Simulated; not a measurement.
# KVSe3 (model cell, started as cubic perovskite with V in the octahedra): from the cell to its phonons

Wanted: phonon frequencies of KVSe3 (model cell, started as cubic perovskite with V in the octahedra) and what follows from them.

Program: an electronic-structure code. Level of theory: DFT PBEsol, scalar-relativistic, plane waves, PAW; PAW set soft_1. Results are calculated unless marked as measured.

Report form: the programs' logs are mostly left out.

The structure was built from a prototype and need not be the compound's stable phase.

### 1. Set-up

The structure is cubic, space group Pm-3m (No. 221). The conventional cell has a = 4.939 Å, b = 4.939 Å, c = 4.939 Å, α = 90.00°, β = 90.00°, γ = 90.00°. Nearest to K lie 12 Se at 3.49 Å. V has 6 Se at 2.47 Å nearest. Nearest to Se lie 2 V at 2.47 Å and 4 K at 3.49 Å. Farther neighbours and most contacts between anions are not listed.

### 2. Bringing the structure to rest

The cell and atoms are relaxed, since residual forces and stress would shift the frequencies.

The input, input.yaml:

```yaml
crystal:
  lattice:
    - [4.9392, 0.0, 0.0]
    - [0.0, 4.9392, 0.0]
    - [0.0, 0.0, 4.9392]
  atoms:
    - { symbol: K, position: [0.0, 0.0, 0.0] }
    - { symbol: V, position: [0.5, 0.5, 0.5] }
    - { symbol: Se, position: [0.5, 0.5, 0.0] }
    - { symbol: Se, position: [0.5, 0.0, 0.5] }
    - { symbol: Se, position: [0.0, 0.5, 0.5] }
kpoints:
  mp_grid: { grid: [8, 8, 8] }
hamiltonian:
  xc: pbesol
  pseudopotentials: { kind: paw, paw: { folder: soft_1 }, xc_functional: pbe }
scf:
  occupations: { method: gaussian, width: 0.1 }
output:
  forces: true
  stress: true
  eigenvalues: true
  write_density: true
  write_potential: true
  elf: true
  volumetric_format: npy
relax:
  adjacent_minimum: "off"
  f_tol: 0.005
  max_steps: 80
  cell: { stress_tol: 0.05 }
```

On the command line:

```console
$ dft run input.yaml --threads 8 --pin off --max-ram 16384MiB --backend cpu --events-out ev --progress --plain --runs-dir out
```

The job ended after 7.2 s (8 threads of Arm Neoverse V2, shared host; peak memory 0.66 GiB).

The steps of the relaxation:

```tsv
step	energy less that of the first step (eV)	largest force component (eV/Å)	pressure (GPa)	volume (Å³)
1	0.0000	0.0000	-2.84	120.50
2	-0.0539	0.0000	-0.16	115.04
3	-0.0541	0.0000	0.01	114.74
4*	-0.0532	0.0000	0.01	114.74
```

Relaxation steps marked * repeat the geometry before them on a plane-wave basis chosen anew for their cell, so energy and pressure can jump there.

Forces are held to the 48 operations that the run works with; a distortion that breaks them can't arise in this run.

```tsv
conventional cell, symmetrised	before	after	change
a (Å)	4.939	4.859	-1.6 %
b (Å)	4.939	4.859	-1.6 %
c (Å)	4.939	4.859	-1.6 %
volume (Å³/atom)	24.10	22.95	-4.8 %
```

The relaxed structure:

```xyz
5
Lattice="4.8592 0.0000 0.0000 0.0000 4.8592 0.0000 0.0000 0.0000 4.8592" Properties=species:S:1:pos:R:3 pbc="T T T"
K     0.0000    0.0000    0.0000
V     2.4296    2.4296    2.4296
Se    2.4296    2.4296    0.0000
Se    2.4296    0.0000    2.4296
Se    0.0000    2.4296    2.4296
```

Numbers from this step:

```
pressure          : 0.01410 GPa
volume per atom   : 22.95 Å³
gap on the k-mesh : 0 eV
```

ELF in the ac plane at fractional y = 0.500, with atoms of V and Se within 0.2 Å of it. It is the smooth field of the valence electrons, not physical close to the nuclei.

Values, 14 rows by 14 columns, each cell a mean:
```
0.03 0.06 0.23 0.59 0.77 0.71 0.39 0.27 0.54 0.77 0.72 0.43 0.12 0.04
0.15 0.11 0.15 0.40 0.69 0.76 0.70 0.67 0.74 0.75 0.58 0.26 0.11 0.12
0.49 0.36 0.21 0.24 0.48 0.66 0.71 0.72 0.70 0.60 0.35 0.20 0.26 0.43
0.75 0.68 0.49 0.28 0.25 0.31 0.34 0.34 0.33 0.28 0.24 0.35 0.58 0.72
0.77 0.77 0.71 0.47 0.17 0.16 0.30 0.35 0.24 0.13 0.28 0.60 0.75 0.77
0.44 0.64 0.76 0.58 0.19 0.40 0.64 0.67 0.57 0.24 0.33 0.70 0.74 0.54
0.13 0.46 0.74 0.60 0.22 0.53 0.70 0.70 0.67 0.35 0.34 0.72 0.67 0.27
0.26 0.54 0.75 0.59 0.21 0.48 0.68 0.70 0.64 0.30 0.34 0.71 0.70 0.39
0.67 0.74 0.75 0.54 0.17 0.25 0.48 0.53 0.40 0.16 0.31 0.66 0.76 0.71
0.78 0.75 0.61 0.36 0.20 0.17 0.21 0.22 0.19 0.17 0.25 0.48 0.69 0.77
0.64 0.52 0.31 0.22 0.36 0.54 0.59 0.60 0.58 0.47 0.28 0.24 0.40 0.59
0.27 0.19 0.15 0.31 0.61 0.75 0.75 0.74 0.76 0.71 0.49 0.21 0.15 0.23
0.06 0.07 0.19 0.52 0.75 0.74 0.54 0.46 0.64 0.77 0.68 0.36 0.11 0.06
0.02 0.06 0.27 0.64 0.78 0.67 0.26 0.13 0.44 0.77 0.75 0.49 0.15 0.03
```
Columns run along a (4.9 Å), rows up along c (4.9 Å). Atoms in or near the plane, at fractional coordinates: V at (0.50, 0.50), Se at (0.50, 0.00), Se at (0.00, 0.50).

Valence density in the ac plane at fractional y = 0.500, with atoms of V and Se within 0.2 Å of it. It is the smooth field of the valence electrons, not physical close to the nuclei.

Values in e/Å³, 14 rows by 14 columns, each cell a mean:
```
 0  0  0  0  1  2 13 21  6  1  0  0  0  0
 0  0  0  0  0  1  2  3  1  1  0  0  0  0
 0  0  0  0  0  0  1  1  1  0  0  0  0  0
 0  0  0  0  0  0  0  0  0  0  0  0  0  0
 1  1  0  0  0  0  1  1  1  0  0  0  1  1
10  3  1  0  0  2  6  7  4  1  0  1  1  6
40 10  1  1  1  3 11 14  7  1  0  1  3 21
24  6  1  1  0  3  8 11  6  1  0  1  2 13
 3  1  1  0  0  1  3  3  2  0  0  0  1  2
 1  0  0  0  0  0  0  1  0  0  0  0  0  1
 0  0  0  0  0  0  1  1  0  0  0  0  0  0
 0  0  0  0  0  1  1  1  1  0  0  0  0  0
 0  0  0  0  0  1  6 10  3  1  0  0  0  0
 0  0  0  0  1  3 24 40 10  1  0  0  0  0
```
Columns run along a (4.9 Å), rows up along c (4.9 Å). Atoms in or near the plane, at fractional coordinates: V at (0.50, 0.50), Se at (0.50, 0.00), Se at (0.00, 0.50).

Electrostatic potential energy in the ac plane at fractional y = 0.500, with atoms of V and Se within 0.2 Å of it. With pseudopotentials it is smooth inside the atoms' cores, unlike the true potential.

Ten even steps from '0' (-33 eV) to '9' (13 eV), each cell a mean:
```
99997589758999
99998555579999
99999866789999
88999877789998
55788632478875
85577200047757
97576000027659
96576100037658
55687410268855
67898766789987
99999877789999
99998655579999
99997567558999
99996599858999
```
Columns run along a (4.9 Å; values clipped at the 3rd and 97th percentile), rows up along c (4.9 Å). Atoms in or near the plane, at fractional coordinates: V at (0.50, 0.50), Se at (0.50, 0.00), Se at (0.00, 0.50).

In this step the volume went from 24.10 to 22.95 Å³/atom.

### 3. Tight relaxation

Phonons need a cell at rest on their own settings, so the relaxation is repeated with tight tolerances on forces and stress on the k mesh and occupations of the first response run.

input.yaml, the sections that differ from step 2:

```yaml
crystal:
  lattice:
    - [4.8592117424, 0.0, 0.0]
    - [0.0, 4.8592117424, 0.0]
    - [0.0, 0.0, 4.8592117424]
  atoms:
    - { symbol: K, position: [0.0, 0.0, 0.0] }
    - { symbol: V, position: [0.5, 0.5, 0.5] }
    - { symbol: Se, position: [0.5, 0.5, 0.0] }
    - { symbol: Se, position: [0.5, 0.0, 0.5] }
    - { symbol: Se, position: [0.0, 0.5, 0.5] }
scf:
  occupations: { method: methfessel_paxton, width: 0.2 }
output:
  forces: true
  stress: true
  eigenvalues: true
relax:
  adjacent_minimum: "off"
  f_tol: 0.001
  max_steps: 60
  cell: { stress_tol: 0.01 }
# kpoints, hamiltonian: as in step 2
```

It took 3.6 s on 8 threads; peak memory 0.65 GiB; 25 s of CPU time.

Little changed from the start: no atom moved by 0.005 Å and no cell edge by 0.1 %.

Numbers from this step:

```yaml
pressure: 6.68e-4 GPa
```

The forces vanish by symmetry and the pressure is 0.001 GPa, within the tolerances set. The cell now holds 22.95 Å³/atom.

### 4. Linear response at the zone centre

The zone centre comes first: it holds the modes that light can see, as far as symmetry allows. No field response is asked, since the mesh shows no gap.

input.yaml, as its differences from that of step 3:

```diff
@@ -19,9 +19,4 @@
 output:
-  forces: true
-  stress: true
   eigenvalues: true
-relax:
-  adjacent_minimum: "off"
-  f_tol: 0.001
-  max_steps: 60
-  cell: { stress_tol: 0.01 }
+phonons:
+  method: dfpt
```

Elapsed: 45 s, on 8 threads; peak memory 2.3 GiB; 5.5 min of CPU time.

This step gave:

- sum-rule residual before enforcement: 4.50e-5 eV/Å²
- point group: m-3m
- highest optical mode at the zone centre (no LO-TO term): 210.8 cm⁻¹
- lowest optical zone-centre mode: -105.7 cm⁻¹

Patterns of degenerate modes are one choice out of their space. The modes at Γ (shares of kinetic energy by element, %) (negative means imaginary):

```tsv
mode	frequency (cm⁻¹)	symmetry	K %	V %	Se %
1	-105.7	T1u	1	71	28
2	-105.7	T1u	1	71	28
3	-105.7	T1u	1	71	28
4	0.0	acoustic	12	16	72
5	0.0	acoustic	12	16	72
6	0.0	acoustic	12	16	72
7	64.1	T2u	0	0	100
8	64.1	T2u	0	0	100
9	64.1	T2u	0	0	100
10	107.2	T1u	86	0	14
11	107.2	T1u	86	0	14
12	107.2	T1u	86	0	14
13	210.8	T1u	1	13	86
14	210.8	T1u	1	13	86
15	210.8	T1u	1	13	86
```

Displacements in mode 3 (-105.7 cm⁻¹), the largest set to 1:
```
K1   0.01 -0.02 -0.14
V2  -0.06  0.12  1.00
Se3  0.02 -0.04  0.12
Se4  0.02  0.01 -0.35
Se5 -0.01 -0.04 -0.35
```

Displacements in mode 15 (210.8 cm⁻¹), the largest set to 1:
```
K1   0.12  0.00  0.00
V2  -0.55  0.00  0.00
Se3 -0.35  0.00  0.00
Se4 -0.35  0.00  0.00
Se5  1.00  0.00  0.00
```

Before it was imposed, the acoustic sum rule was missed by 4.5e-5 eV/Å². Small misses are needed for a sound result but don't prove that mesh and cutoff are converged. The lowest optical mode is imaginary, 105.7i cm⁻¹, so the energy falls along it.

### 5. Phonons on a q mesh

Stability and thermal properties need the whole zone. Linear response on a 2×2×2 q mesh gives force constants as far as a supercell of that size would.

input.yaml, as its differences from that of step 4:

```diff
@@ -22 +22,8 @@
   method: dfpt
+  qmesh: [2, 2, 2]
+  temperatures: { t_max: 1000, t_step: 50 }
+  qpath:
+    path:
+      - [[0.0, 0.0, 0.0], [0.0, 0.5, 0.0], [0.5, 0.5, 0.0], [0.0, 0.0, 0.0], [0.5, 0.5, 0.5], [0.0, 0.5, 0.0]]
+      - [[0.5, 0.5, 0.5], [0.5, 0.5, 0.0]]
+    npoints: 10
```

Wall time 3.4 min (8 threads); peak memory 1.9 GiB; 26 min of CPU time.

Numbers from this step:

- sum-rule residual before enforcement: 4.70e-5 eV/Å²
- lowest frequency on the path: -105.6 cm⁻¹
- highest frequency on the path or at a solved wavevector: 256.4 cm⁻¹
- lowest mode on the q mesh (acoustic modes at Γ apart): -105.7 cm⁻¹

Frequencies (cm⁻¹) solved at each irreducible wavevector; negative means imaginary. Frequencies by wavevector, by row:

```tsv
q in reciprocal lattice units	star	mode 1	mode 2	mode 3	mode 4	mode 13	mode 14	mode 15
0 0 0	1	-105.7	-105.7	-105.7	0	210.8	210.8	210.8
0 0 -0.5	3	-100.3	-100.3	47.8	47.8	201.7	201.7	211.5
0 -0.5 -0.5	3	-99.2	40.3	62	62	148.1	190.8	234.7
-0.5 -0.5 -0.5	1	-80.5	-80.5	40.4	40.4	146.7	146.7	256.4
```

Interpolated from a 2×2×2 q mesh. Phonon branches along the path, in cm⁻¹:

```tsv
point	branch 1	branch 2	branch 3	branch 4	branch 12	branch 13	branch 14	branch 15
Γ	-106	-106	-106	0	107	211	211	211
halfway	-102	-102	-28	32	110	207	207	212
X	-100	-100	48	48	147	202	202	212
halfway	-99	30	48	50	148	156	197	231
M	-99	40	62	62	148	148	191	235
halfway	-99	-23	27	48	116	180	203	227
Γ	-106	-106	-106	0	107	211	211	211
halfway	19	19	35	35	119	171	171	242
R	-80	-80	40	40	147	147	147	256
halfway	-24	-1	43	50	141	145	157	248
X	-100	-100	48	48	147	202	202	212
jump to R	-80	-80	40	40	147	147	147	256
halfway	-48	13	40	53	142	144	144	252
M	-99	40	62	62	148	148	191	235
```

Tetrahedra on a 14×14×14 mesh, mean over bins of 5 cm-1. Interpolated from a 2×2×2 q mesh. Phonon density of states against wavenumber; read off at these points:

```tsv
wavenumber (cm⁻¹)	phonon density of states (1/cm⁻¹/cell)
-108	2.4e-4
-98	0.0637
-88	0.0230
-78	0.0233
-68	0.0133
-58	0.0136
-48	0.0137
-38	0.0119
-28	0.00806
-18	0.00689
-8	0.0067
2	0.00662
12	0.00837
22	0.0174
32	0.0383
42	0.0918
52	0.103
62	0.103
72	0.0646
78	0.0616
88	0.166
98	0.0519
108	0.198
118	0.0783
128	0.0698
138	0.0524
142	0.0881
148	0.0630
158	0.0209
168	0.0201
178	0.0227
188	0.0301
198	0.041
208	0.0169
218	0.0147
228	0.0242
238	0.0326
248	0.0215
258	0.00456
```

The partial phonon density of states has structure finer than the step of the table below, so its rows give means over 10 cm⁻¹, whole bins alone (the curve runs from -116 to 274 cm⁻¹). Peaks (cm⁻¹: height): K 85.3: 0.0817, 107.3: 0.101; Se -59.3: 0.0148, 43.6: 0.0856, 63.2: 0.0853, 82.8: 0.0755, 109.8: 0.0605, 195.5: 0.0327, 234.7: 0.0312; V -91.1: 0.0573, -59.3: 0.0359, 48.5: 0.0153, 126.9: 0.0307, 144.1: 0.0434.

Phonopy on the run's constants, 11x11x11 mesh, Gaussian sigma 2.8 cm-1. Interpolated from a 2×2×2 q mesh. Table of partial phonon density of states by wavenumber; means over each step; values in 1/cm⁻¹/cell:

```tsv
wavenumber (cm⁻¹)	K	Se	V
-110	1.6e-5	6.0e-4	0.00215
-100	1.0e-4	0.00557	0.0244
-90	1.8e-4	0.00862	0.0382
-80	5.5e-6	7.8e-4	0.00173
-70	1.2e-4	0.00388	0.00757
-60	5.3e-4	0.0117	0.0282
-50	1.2e-4	0.00258	0.00425
-40	1.9e-5	0.00324	0.00111
-30	3.0e-5	0.00235	0.00173
-20	2.9e-5	0.00245	4.0e-4
-10	4.6e-5	0.00146	8.7e-4
0	5.1e-4	0.00380	6.5e-4
10	8.9e-4	0.00701	0.00160
20	0.00121	0.00950	0.00208
30	0.00391	0.0295	0.00435
40	0.00480	0.0651	0.00788
50	0.00491	0.0815	0.0123
60	0.00573	0.0790	0.00729
70	0.00476	0.0583	0.00390
80	0.0364	0.0638	0.00680
90	0.0636	0.0467	0.0108
100	0.0400	0.0217	0.00786
110	0.0812	0.0544	0.0101
120	0.0205	0.0410	0.0129
130	0.0103	0.0359	0.0207
140	0.0118	0.0302	0.0249
150	0.00682	0.0181	0.0237
160	7.6e-4	0.0130	0.00637
170	2.9e-4	0.0156	0.00467
180	1.6e-4	0.0185	0.00420
190	1.1e-4	0.0281	0.00509
200	1.0e-4	0.0304	0.00505
210	5.2e-5	0.0138	0.00199
220	1.0e-5	0.0151	0.00130
230	1.1e-5	0.0264	0.00141
240	1.1e-5	0.0266	9.4e-4
250	5.6e-6	0.0195	4.4e-4
260	0	0.00412	4.8e-5
```

Symmetry leaves 4 wavevectors to solve. The lowest mode among them, the acoustic zeros apart, lies at Γ and is imaginary, 105.7i cm⁻¹, so the energy falls along it.

### 6. What came out

```yaml
space_group_after_relaxation_within_0p01_a: Pm-3m
volume_per_atom: 22.9 Å³
electronic_character: no gap on this mesh
highest_optical_mode_at_the_zone_centre_no_lo_to_term: 211 cm⁻¹
lowest_optical_zone_centre_mode: -106 cm⁻¹
lowest_mode_on_the_q_mesh_acoustic_modes_at_gamma_apart: -106 cm⁻¹
highest_frequency_on_the_path_or_at_a_solved_wavevector: 256 cm⁻¹
imaginary_modes_on_the_2x2x2_q_mesh: yes
```

In words: Modes are clearly imaginary (beyond 10i cm⁻¹) at 4 of the 4 irreducible wavevectors, most at Γ (105.7i cm⁻¹), so this structure is not a minimum of the energy. The optical modes at Γ span -106 to 211 cm⁻¹ (negative means imaginary). The highest mode in this list at Γ, 210.8 cm⁻¹, is mostly motion of Se (86 % of the kinetic energy). With no gap, or one that is small against the smearing, the frequencies hang on the k mesh and the smearing, most of all near Kohn anomalies. The phonon runs are without spin polarisation, although V often carries a moment. The PAW files were made for PBE and serve the other functionals too. A phonon run warned that its eigensolver left some bands unconverged in a pass. The starting cell was built on a prototype and not taken from a measurement, so the phase need not exist. These are harmonic frequencies at zero temperature: anharmonic shifts, linewidths and thermal expansion are left out.

[Logs are printed without paths, hosts, clocks, repeated set-up lines and the standing remarks that a program may print on its own settings, such as how far it seeks lower states.]

[Hosts, paths, dates, database ids (printed as entryN), source tags and the programs' standing remarks are cut or masked in the printed files.]
